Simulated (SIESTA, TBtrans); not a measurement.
# Transport through 9 atomic layers of InAs(001), As-terminated, between Mo(100) leads (relaxed at zero bias, lead layers held)

Which level of theory is enough for the transmission of 9 atomic layers of InAs(001), As-terminated, between Mo(100) leads (relaxed at zero bias, lead layers held)? The current runs along the third cell vector; the first and last atoms are layers of the leads.

Calculated with SIESTA 5.4.2 and TBtrans 5.4.2; PBE, numerical atomic orbitals (DZP), PseudoDojo norm-conserving files converted to PSML; other levels are named step by step, in the first sound run; inputs show where later runs differ.

**1. Starting point**

The cell holds 35 atoms: 26 Mo, 5 As and 4 In. Cell: a = 4.469 Å, b = 4.469 Å, c = 34.514 Å, α = 90.0°, β = 90.0°, γ = 90.0°. Regions: left electrode layer, 8 atoms (8 Mo); scattering region, 19 atoms (10 Mo, 5 As and 4 In); right electrode layer, 8 atoms (8 Mo). The structure's axis is c.

**2. Relaxing the channel**

The cell was put together by a script, and a conductance hangs on how the channel binds, so the channel relaxes first, in a cell of fixed length. The input lists the atoms that are held; the electrode layers are among them, since they must match the electrode run.

Contents of RELAX.fdf:

```
SystemLabel RELAX
NumberOfAtoms 35
NumberOfSpecies 3
%block ChemicalSpeciesLabel
  1 42 Mo
  2 33 As
  3 49 In
%endblock ChemicalSpeciesLabel
LatticeConstant 1.0 Ang
%block LatticeVectors
  4.468915 0.000000 0.000000
  0.000000 4.468915 0.000000
  0.000000 0.000000 34.513815
%endblock LatticeVectors
AtomicCoordinatesFormat Ang
%block AtomicCoordinatesAndAtomicSpecies
  0.000000 0.000000 0.790000 1
  2.234457 2.234457 0.790000 1
  2.234457 0.000000 2.370000 1
  0.000000 2.234457 2.370000 1
  0.000000 0.000000 3.950000 1
  2.234457 2.234457 3.950000 1
  2.234457 0.000000 5.530000 1
  0.000000 2.234457 5.530000 1
  0.000000 0.000000 7.110000 1
  2.234457 2.234457 7.110000 1
  2.234457 0.000000 8.690000 1
  0.000000 2.234457 8.690000 1
  0.000000 0.000000 10.393907 2
  2.234457 0.000000 11.912157 3
  2.234457 2.234457 13.430407 2
  0.000000 2.234457 14.948657 3
  0.000000 0.000000 16.466907 2
  2.234457 0.000000 17.985157 3
  2.234457 2.234457 19.503407 2
  0.000000 2.234457 21.021657 3
  0.000000 0.000000 22.539907 2
  2.234457 0.000000 24.243815 1
  0.000000 2.234457 24.243815 1
  0.000000 0.000000 25.823815 1
  2.234457 2.234457 25.823815 1
  2.234457 0.000000 27.403815 1
  0.000000 2.234457 27.403815 1
  0.000000 0.000000 28.983815 1
  2.234457 2.234457 28.983815 1
  2.234457 0.000000 30.563815 1
  0.000000 2.234457 30.563815 1
  0.000000 0.000000 32.143815 1
  2.234457 2.234457 32.143815 1
  2.234457 0.000000 33.723815 1
  0.000000 2.234457 33.723815 1
%endblock AtomicCoordinatesAndAtomicSpecies
XC.Functional GGA
XC.Authors PBE
PAO.BasisSize DZP
PAO.EnergyShift 0.01 Ry
PAO.SplitNorm 0.15
Mesh.Cutoff 200 Ry
ElectronicTemperature 1200 K
Spin non-polarized
MaxSCFIterations 100
SCF.MustConverge false
SCF.DM.Tolerance 0.001
SCF.H.Tolerance 0.01 eV
SCF.Mixer.Method Pulay
SCF.Mixer.Weight 0.1
SCF.Mixer.History 8
WriteMullikenPop 1
%block kgrid.MonkhorstPack
  3 0 0 0.0
  0 3 0 0.0
  0 0 1 0.0
%endblock kgrid.MonkhorstPack
MD.TypeOfRun Broyden
MD.Steps 14
MD.MaxForceTol 0.1 eV/Ang
MD.MaxDispl 0.15 Ang
Geometry.Must.Converge false
WriteForces true
WriteMDXmol true
%block Geometry.Constraints
  atom [1 -- 8]
  atom [28 -- 35]
%endblock Geometry.Constraints
```

Started as:

```bash
> OMP_NUM_THREADS=1 mpirun -n 4 siesta RELAX.fdf > relax.out
```

What it wrote:

```text
[set-up: chosen lines alone; mixer, timer, moment and ruler lines and repeats of a warning are left out throughout]
                           *  WELCOME TO SIESTA  *
reinit: Reading from file RELAX.fdf
reinit: System Label: RELAX
Semicore shell(s) with  8 electrons included in the valence for Mo
Semicore shell(s) with 10 electrons included in the valence for As
Semicore shell(s) with 10 electrons included in the valence for In
%block PAO.Basis                 # Define Basis set
# WARNING: This information might be incomplete!
Mo                    5                    # Species label, number of l-shells
 n=4   0   1                         # n, l, Nzeta
   2.931
   1.000
 n=5   0   2                         # n, l, Nzeta
   7.780      5.825
   1.000      1.000
 n=4   1   1                         # n, l, Nzeta
   3.346
   1.000
 n=5   1   1                         # n, l, Nzeta
   7.780
   1.000
 n=4   2   2                         # n, l, Nzeta
   5.681      3.889
   1.000      1.000
As                    4                    # Species label, number of l-shells
 n=4   0   2                         # n, l, Nzeta
   4.878      3.442
   1.000      1.000
 n=4   1   2                         # n, l, Nzeta
   6.330      4.543
   1.000      1.000
 n=3   2   1                         # n, l, Nzeta
   2.547
   1.000
 n=4   2   1                         # n, l, Nzeta
   6.330
   1.000
In                    4                    # Species label, number of l-shells
 n=5   0   2                         # n, l, Nzeta
   6.130      4.466
   1.000      1.000
 n=5   1   2                         # n, l, Nzeta
   8.345      6.217
   1.000      1.000
 n=4   2   1                         # n, l, Nzeta
   3.597
   1.000
 n=5   2   1                         # n, l, Nzeta
   8.345
   1.000
%endblock PAO.Basis
siesta: System type = bulk
initatomlists: Number of atoms, orbitals, and projectors:     35   656   630
redata: Spin configuration                          = none
redata: Mesh Cutoff                                 =   200.0000 Ry
redata: Max. number of SCF Iter                     =      100
Total number of electrons:   491.000000
siesta: k-grid: Number of k-points = 5
  [ 1 -- 8 ]
  [ 28 -- 35 ]
                        Begin Broyden opt. move =      0
Attempting to read DM from file... Failed...
InitMesh: MESH = 40 x 40 x 300 = 480000
InitMesh: Mesh cutoff (required, used) =   200.000   208.814 Ry
[...]
iscf     Eharris(eV)        E_KS(eV)     FreeEng(eV)     dDmax    Ef(eV) dHmax(eV)
   scf:    1   -70778.044176   -71191.297187   -71191.967470  1.083970 -2.266941 61.722240
   scf:    2     6329.885973   -46430.495566   -46431.527157  2.480315 -4.434661968.840896
   scf:    3   -65350.310093   -70982.437679   -70983.044250  2.641565 -2.874701120.486958
   scf:    4   -71429.780739   -71301.978080   -71302.558266  0.244851 -2.748520 36.477916
   scf:    5   -71346.669088   -71329.042340   -71329.653718  0.091720 -2.818654 21.532102
   scf:    6   -71308.999985   -71327.912090   -71328.565478  0.114022 -2.938159 24.511430
   scf:    7   -71340.941524   -71343.986805   -71344.734099  0.132186 -3.109554  9.037751
   scf:    8   -71352.176817   -71351.238538   -71352.099874  0.143480 -3.499902  3.940330
   scf:    9   -71351.619836   -71351.673928   -71352.562447  0.029686 -3.531918  3.913667
   scf:   10   -71349.581015   -71351.104281   -71352.013403  0.020239 -3.530981  5.693714
   scf:   11   -71351.396779   -71352.006740   -71352.890113  0.015608 -3.508153  1.928285
   scf:   12   -71351.766276   -71352.024677   -71352.926967  0.015337 -3.539368  1.531267
[... 128 or more further cycles, with the geometry moves between them ...]
   scf:    2   484783.602154   113429.086696   113428.635826 15.759568 -3.740752**********
   scf:    3   -73736.945549   -71313.314996   -71314.058731 15.740394 -3.507628 37.990194
   scf:    4   -71354.129410   -71345.505342   -71346.313500  0.074507 -3.545337 16.039613
   scf:    5   -71354.604786   -71352.792523   -71353.626260  0.035429 -3.508570  3.700198
   scf:    6   -71353.136232   -71353.033895   -71353.870362  0.009850 -3.508040  1.268182
   scf:    7   -71353.086111   -71353.067538   -71353.904964  0.001827 -3.507750  0.611544
   scf:    8   -71353.062580   -71353.073577   -71353.912025  0.002568 -3.506855  0.296135
   scf:    9   -71353.074678   -71353.074393   -71353.913078  0.000581 -3.506814  0.187588
   scf:   10   -71353.075823   -71353.075437   -71353.913950  0.000780 -3.506981  0.032591
   scf:   11   -71353.075458   -71353.075452   -71353.913981  0.000342 -3.506939  0.020414
   scf:   12   -71353.075423   -71353.075439   -71353.913991  0.000179 -3.506906  0.013497
   scf:   13   -71353.075447   -71353.075445   -71353.913999  0.000197 -3.506910  0.005551
SCF Convergence by DM+H criterion
max |DM_out - DM_in|         :     0.0001968679
max |H_out - H_in|      (eV) :     0.0055507834
SCF cycle converged after 13 iterations
[...]
siesta: E_KS(eV) =           -71353.0754
[...]
Max    0.072281    constrained
[...]
outcoor: Relaxed atomic coordinates (Ang):
[...]
siesta: Final energy (eV):
siesta:  Band Struct. =  -13407.738851
siesta:       Kinetic =   30619.562564
siesta:       Hartree =   84061.914740
siesta:         Edftu =       0.000000
siesta:       Eso     =       0.000000
siesta:    Ext. field =       0.000000
siesta:         Exch. =  -11838.478639
siesta:         Corr. =    -855.709777
siesta:     Bulk bias =       0.000000
siesta:   Exch.-corr. =  -12694.188416
siesta:  Ion-electron = -201157.234591
siesta:       Ion-ion =   27816.870259
siesta:       Ekinion =       0.000000
siesta: D3 dispersion =       0.000000
siesta:         Total =  -71353.075445
siesta:         Fermi =      -3.506910
[...]
WARNING: BASIS_ENTHALPY and BASIS_HARRIS_ENTHALPY files are deprecated. They will be removed in future releases.
[...]
Job completed
Job completed
```

The job ended after 17 min (4 MPI ranks of Intel Xeon Platinum 8259CL at 2.50GHz (Skylake/Cascade Lake), shared host; peak memory 1.3 GiB).

Step by step:

| step | energy less that of the first step (eV) |
| --- | --- |
| 1 | 0.0000 |
| 2 | -0.1903 |
| 3 | -0.7758 |
| 4 | -0.7840 |
| 5 | -0.8486 |
| 6 | -0.8565 |
| 7 | -0.8554 |
| 8 | -0.9335 |
| 9 | -0.9413 |
| 10 | -0.9579 |
| 11 | -0.9577 |

The atoms that moved most (Å):

| atom | dx | dy | dz | length |
| --- | --- | --- | --- | --- |
| As21 | 0.000 | 0.000 | 0.404 | 0.404 |
| As13 | 0.000 | 0.000 | -0.386 | 0.386 |
| Mo22 | 0.000 | 0.000 | 0.121 | 0.121 |
| Mo12 | 0.000 | 0.000 | -0.098 | 0.098 |
| Mo23 | 0.000 | 0.000 | 0.073 | 0.073 |
| Mo11 | 0.000 | 0.000 | -0.051 | 0.051 |
| Mo27 | 0.000 | 0.000 | 0.046 | 0.046 |
| Mo10 | 0.000 | 0.000 | 0.041 | 0.041 |

Final coordinates:

```xyz
35
Lattice="4.4689 0.0000 0.0000 0.0000 4.4689 0.0000 0.0000 0.0000 34.5138" Properties=species:S:1:pos:R:3 pbc="T T T"
Mo    0.0000    0.0000    0.7900
Mo    2.2345    2.2345    0.7900
Mo    2.2345    0.0000    2.3700
Mo    0.0000    2.2345    2.3700
Mo    0.0000    0.0000    3.9500
Mo    2.2345    2.2345    3.9500
Mo    2.2345    0.0000    5.5300
Mo    0.0000    2.2345    5.5300
Mo    0.0000    0.0000    7.0915
Mo    2.2345    2.2345    7.1510
Mo    2.2345    0.0000    8.6385
Mo    0.0000    2.2345    8.5916
As    0.0000    0.0000   10.0083
In    2.2345    0.0000   11.8774
As    2.2345    2.2345   13.4195
In    0.0000    2.2345   14.9598
As    0.0000    0.0000   16.4714
In    2.2345    0.0000   17.9788
As    2.2345    2.2345   19.5151
In    0.0000    2.2343   21.0580
As   -0.0001   -0.0002   22.9437
Mo    2.2345   -0.0001   24.3644
Mo    0.0000    2.2343   24.3165
Mo    0.0000   -0.0001   25.8567
Mo    2.2344    2.2344   25.7982
Mo    2.2345    0.0000   27.4407
Mo    0.0000    2.2345   27.4496
Mo    0.0000    0.0000   28.9838
Mo    2.2345    2.2345   28.9838
Mo    2.2345    0.0000   30.5638
Mo    0.0000    2.2345   30.5638
Mo    0.0000    0.0000   32.1438
Mo    2.2345    2.2345   32.1438
Mo    2.2345    0.0000   33.7238
Mo    0.0000    2.2345   33.7238
```

This step gave:

```
free energy                            : -71353.9140 eV
Fermi energy                           : -3.507 eV
orbitals                               : 656
largest force component on a free atom : 0.07228 eV/Å
geometry steps                         : 12
```

The path lists 11 of the run's 12 geometries; the energy of the last one is missing from the table. From the first geometry to the last the energy changes by -0.969 eV.

**3. Bulk run of the lead**

This step: PBE, numerical atomic orbitals (DZP), PseudoDojo norm-conserving files converted to PSML; periodic bulk run (SIESTA 5.4.2).

System of this step: principal layer of the lead. The cell holds 8 atoms: 8 Mo. Its edges and angles: a = 4.469 Å, b = 4.469 Å, c = 6.320 Å, α = 90.0°, β = 90.0°, γ = 90.0°. The structure's axis is c.

The half-infinite leads enter through self-energies, which come from the Hamiltonian of one bulk principal layer. This run also gives the lead's Fermi level, to which the junction is matched.

Contents of ELEC.fdf:

```
SystemLabel ELEC
NumberOfAtoms 8
NumberOfSpecies 3
%block ChemicalSpeciesLabel
  1 42 Mo
  2 33 As
  3 49 In
%endblock ChemicalSpeciesLabel
LatticeConstant 1.0 Ang
%block LatticeVectors
  4.468915 0.000000 0.000000
  0.000000 4.468915 0.000000
  0.000000 0.000000 6.320000
%endblock LatticeVectors
AtomicCoordinatesFormat Ang
%block AtomicCoordinatesAndAtomicSpecies
  0.000000 0.000000 0.790000 1
  2.234457 2.234457 0.790000 1
  2.234457 0.000000 2.370000 1
  0.000000 2.234457 2.370000 1
  0.000000 0.000000 3.950000 1
  2.234457 2.234457 3.950000 1
  2.234457 0.000000 5.530000 1
  0.000000 2.234457 5.530000 1
%endblock AtomicCoordinatesAndAtomicSpecies
XC.Functional GGA
XC.Authors PBE
PAO.BasisSize DZP
PAO.EnergyShift 0.01 Ry
PAO.SplitNorm 0.15
Mesh.Cutoff 300 Ry
ElectronicTemperature 300 K
Spin non-polarized
MaxSCFIterations 200
SCF.MustConverge true
SCF.DM.Tolerance 0.0001
SCF.H.Tolerance 0.001 eV
SCF.Mixer.Method Pulay
SCF.Mixer.Weight 0.05
SCF.Mixer.History 10
WriteMullikenPop 1
%block kgrid.MonkhorstPack
  6 0 0 0.0
  0 6 0 0.0
  0 0 16 0.0
%endblock kgrid.MonkhorstPack
Diag.ParallelOverK true
TS.HS.Save true
TS.DE.Save true
```

Started as:

```bash
> OMP_NUM_THREADS=1 mpirun -n 4 siesta ELEC.fdf > periodic.lead.out
```

What it wrote:

```text
[set-up: chosen lines alone; mixer, timer, moment and ruler lines and repeats of a warning are left out throughout]
                           *  WELCOME TO SIESTA  *
reinit: Reading from file ELEC.fdf
reinit: System Label: ELEC
Semicore shell(s) with  8 electrons included in the valence for Mo
Semicore shell(s) with 10 electrons included in the valence for As
Semicore shell(s) with 10 electrons included in the valence for In
%block PAO.Basis                 # Define Basis set
# WARNING: This information might be incomplete!
Mo                    5                    # Species label, number of l-shells
 n=4   0   1                         # n, l, Nzeta
   2.931
   1.000
 n=5   0   2                         # n, l, Nzeta
   7.780      5.825
   1.000      1.000
 n=4   1   1                         # n, l, Nzeta
   3.346
   1.000
 n=5   1   1                         # n, l, Nzeta
   7.780
   1.000
 n=4   2   2                         # n, l, Nzeta
   5.681      3.889
   1.000      1.000
As                    4                    # Species label, number of l-shells
 n=4   0   2                         # n, l, Nzeta
   4.878      3.442
   1.000      1.000
 n=4   1   2                         # n, l, Nzeta
   6.330      4.543
   1.000      1.000
 n=3   2   1                         # n, l, Nzeta
   2.547
   1.000
 n=4   2   1                         # n, l, Nzeta
   6.330
   1.000
In                    4                    # Species label, number of l-shells
 n=5   0   2                         # n, l, Nzeta
   6.130      4.466
   1.000      1.000
 n=5   1   2                         # n, l, Nzeta
   8.345      6.217
   1.000      1.000
 n=4   2   1                         # n, l, Nzeta
   3.597
   1.000
 n=5   2   1                         # n, l, Nzeta
   8.345
   1.000
%endblock PAO.Basis
siesta: System type = bulk
initatomlists: Number of atoms, orbitals, and projectors:      8   152   144
redata: Spin configuration                          = none
redata: Mesh Cutoff                                 =   300.0000 Ry
redata: Max. number of SCF Iter                     =      200
Total number of electrons:   112.000000
siesta: k-grid: Number of k-points = 312
Attempting to read DM from file... Failed...
InitMesh: MESH = 48 x 48 x 72 = 165888
InitMesh: Mesh cutoff (required, used) =   300.000   318.846 Ry
[...]
iscf     Eharris(eV)        E_KS(eV)     FreeEng(eV)     dDmax    Ef(eV) dHmax(eV)
   scf:    1   -15228.026393   -15282.080020   -15282.086069  0.473146 -1.941998  6.671241
   scf:    2   -15285.446603   -15283.779786   -15283.787186  0.041579 -2.069887  6.099442
   scf:    3   -15297.134640   -15292.533701   -15292.544712  0.371680 -3.377809  0.167185
   scf:    4   -15292.480397   -15292.524088   -15292.534601  0.028680 -3.270029  0.376602
   scf:    5   -15292.563736   -15292.546920   -15292.557837  0.012454 -3.362046  0.092857
   scf:    6   -15292.549168   -15292.548451   -15292.559475  0.004490 -3.390117  0.005574
   scf:    7   -15292.548478   -15292.548469   -15292.559480  0.000588 -3.388212  0.004342
   scf:    8   -15292.548470   -15292.548470   -15292.559481  0.000040 -3.388454  0.003501
   scf:    9   -15292.548470   -15292.548470   -15292.559482  0.000014 -3.388521  0.003238
mix: Pulay -- inversion failed, > SVD [rank/size] 3 / 8
   scf:   10   -15292.548465   -15292.548468   -15292.559484  0.000174 -3.389556  0.000513
   scf:   11   -15292.548468   -15292.548468   -15292.559484  0.000011 -3.389479  0.000284
SCF Convergence by DM+H criterion
max |DM_out - DM_in|         :     0.0000109131
max |H_out - H_in|      (eV) :     0.0002835748
SCF cycle converged after 11 iterations
[...]
siesta: E_KS(eV) =           -15292.5485
[...]
Max    0.000007    constrained
[...]
siesta: Final energy (eV):
siesta:  Band Struct. =   -3197.837392
siesta:       Kinetic =    4821.119724
siesta:       Hartree =    1931.747084
siesta:         Edftu =       0.000000
siesta:       Eso     =       0.000000
siesta:    Ext. field =       0.000000
siesta:         Exch. =   -2067.482585
siesta:         Corr. =    -172.708916
siesta:     Bulk bias =       0.000000
siesta:   Exch.-corr. =   -2240.191501
siesta:  Ion-electron =   -9558.795285
siesta:       Ion-ion =  -10246.428490
siesta:       Ekinion =       0.000000
siesta: D3 dispersion =       0.000000
siesta:         Total =  -15292.548468
siesta:         Fermi =      -3.389479
[...]
WARNING: BASIS_ENTHALPY and BASIS_HARRIS_ENTHALPY files are deprecated. They will be removed in future releases.
[...]
Mulliken Atomic Populations:
Atom #   charge [q] valence [e]  Species
     1     0.000001   13.999999  Mo
     2    -0.000001   14.000001  Mo
     3     0.000000   14.000000  Mo
     4     0.000000   14.000000  Mo
     5     0.000001   13.999999  Mo
     6    -0.000001   14.000001  Mo
     7     0.000000   14.000000  Mo
     8     0.000000   14.000000  Mo
--------------------
 Total     0.000000
[...]
Job completed
Job completed
```

It took 45 s on 4 MPI ranks; peak memory 0.96 GiB.

Numbers from this step:

* free energy: -15292.5595 eV
* Fermi energy: -3.389 eV
* orbitals: 152
* largest coupling past the next principal layer: 4.31e-7 eV

SIESTA lists orbital radii in bohr. The longest on the lead's atoms, 7.78 bohr, is 4.12 Å, so two such orbitals overlap up to 8.23 Å; the nearest atoms of layers two apart are 8.21 Å apart. The projectors of the pseudopotentials let the Hamiltonian reach a little farther than the overlap.

The open system couples each principal layer to its neighbours alone. The stored Hamiltonian's elements past the next layer are 4.3e-7 eV at most, small enough to leave out.

[end of part 1 of 3]

[Logs are printed without paths, hosts, clocks, repeated set-up lines and the standing remarks that a program may print on its own settings, such as how far it seeks lower states.]

[Hosts, paths, dates, database ids (printed as entryN), source tags and the programs' standing remarks are cut or masked in the printed files.]

[The hand estimate by Mott's formula is printed only where it lies within 25 % of the full integral.]
